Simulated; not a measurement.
## 1T-PtSe2 bilayer, AB: gap against applied field, fitted and tested on a withheld row

System: 1T-PtSe2 bilayer, AB, 4 Se and 2 Pt in the cell. Cell as run: a = 3.708, b = 3.708, c = 26.217 Å, angles 90.0, 90.0, 120.0°, 6 atoms. From the study “1T-PtSe2 bilayer (AB) in a perpendicular field”.

Method: plane-wave DFT, PBE-D3(BJ), built-in PAW; response to a field along the normal, atoms held. Semilocal functionals give gaps that are too small, and excitons are not included. Spin-orbit coupling is left out, which matters for the bands of elements this heavy.

The smaller of the gaps on the path and on the k-mesh, counted as 0 under 0.03 eV.

Computed values, one withheld:

| applied field (V/Å) | gap (eV) |
| --- | --- |
| -0.3 | 0.6513 |
| -0.1 | 0.6604 |
| 0 | 0.6613 |
| 0.1 | ? |
| 0.5 | 0.6322 |

Choose a law, fit it, and give the withheld gap (applied field = 0.1 V/Å).

**Law.** A field shifts band edges to first order where they sit on different layers and to second order through mixing, so the gap is fitted as a parabola in the field. In symbols, E_g = c0 + c1 F + c2 F², with gap in eV.

**Fit.** Least squares on 4 rows gives c0 = 0.661368, c1 = -9.4844e-4 and c2 = -0.114792.

| applied field (V/Å) | computed | fit | computed − fit |
| --- | --- | --- | --- |
| -0.3 | 0.6513 | 0.65132 | -0.00002 |
| -0.1 | 0.6604 | 0.66031 | 0.00009 |
| 0 | 0.6613 | 0.66137 | -0.00007 |
| 0.5 | 0.6322 | 0.63220 | 0.00000 |

The linear term is -9.5e-4 eV per V/Å and the quadratic one -0.115 eV per (V/Å)².

**Prediction.** At applied field = 0.1 V/Å the law predicts 0.66013 eV. The computed value is 0.6604 eV, 0.00027 above the prediction (under 0.1 % of it). The row lies between fitted rows, so this is an interpolation.

Measured cost of this study's runs, whether or not they are used above (PBE-D3(BJ), PtSe2, 6 atoms, k-mesh 12×12×1, cutoff 420 eV), all on 4 threads of Arm Neoverse V2, shared host:

| run | runs | wall time |
| --- | --- | --- |
| SCF, bands and DOS | 2 | 34 to 36 s each |
| SCF and bands | 3 | 23 to 24 s each |

[Hosts, paths, dates, database ids (printed as entryN), source tags and the programs' standing remarks are cut or masked in the printed files.]

[Maps of the electrostatic potential energy from the program leave out the sawtooth potential of an applied field or a dipole correction, so their vacuum need not be flat; planar profiles and work functions include it.]
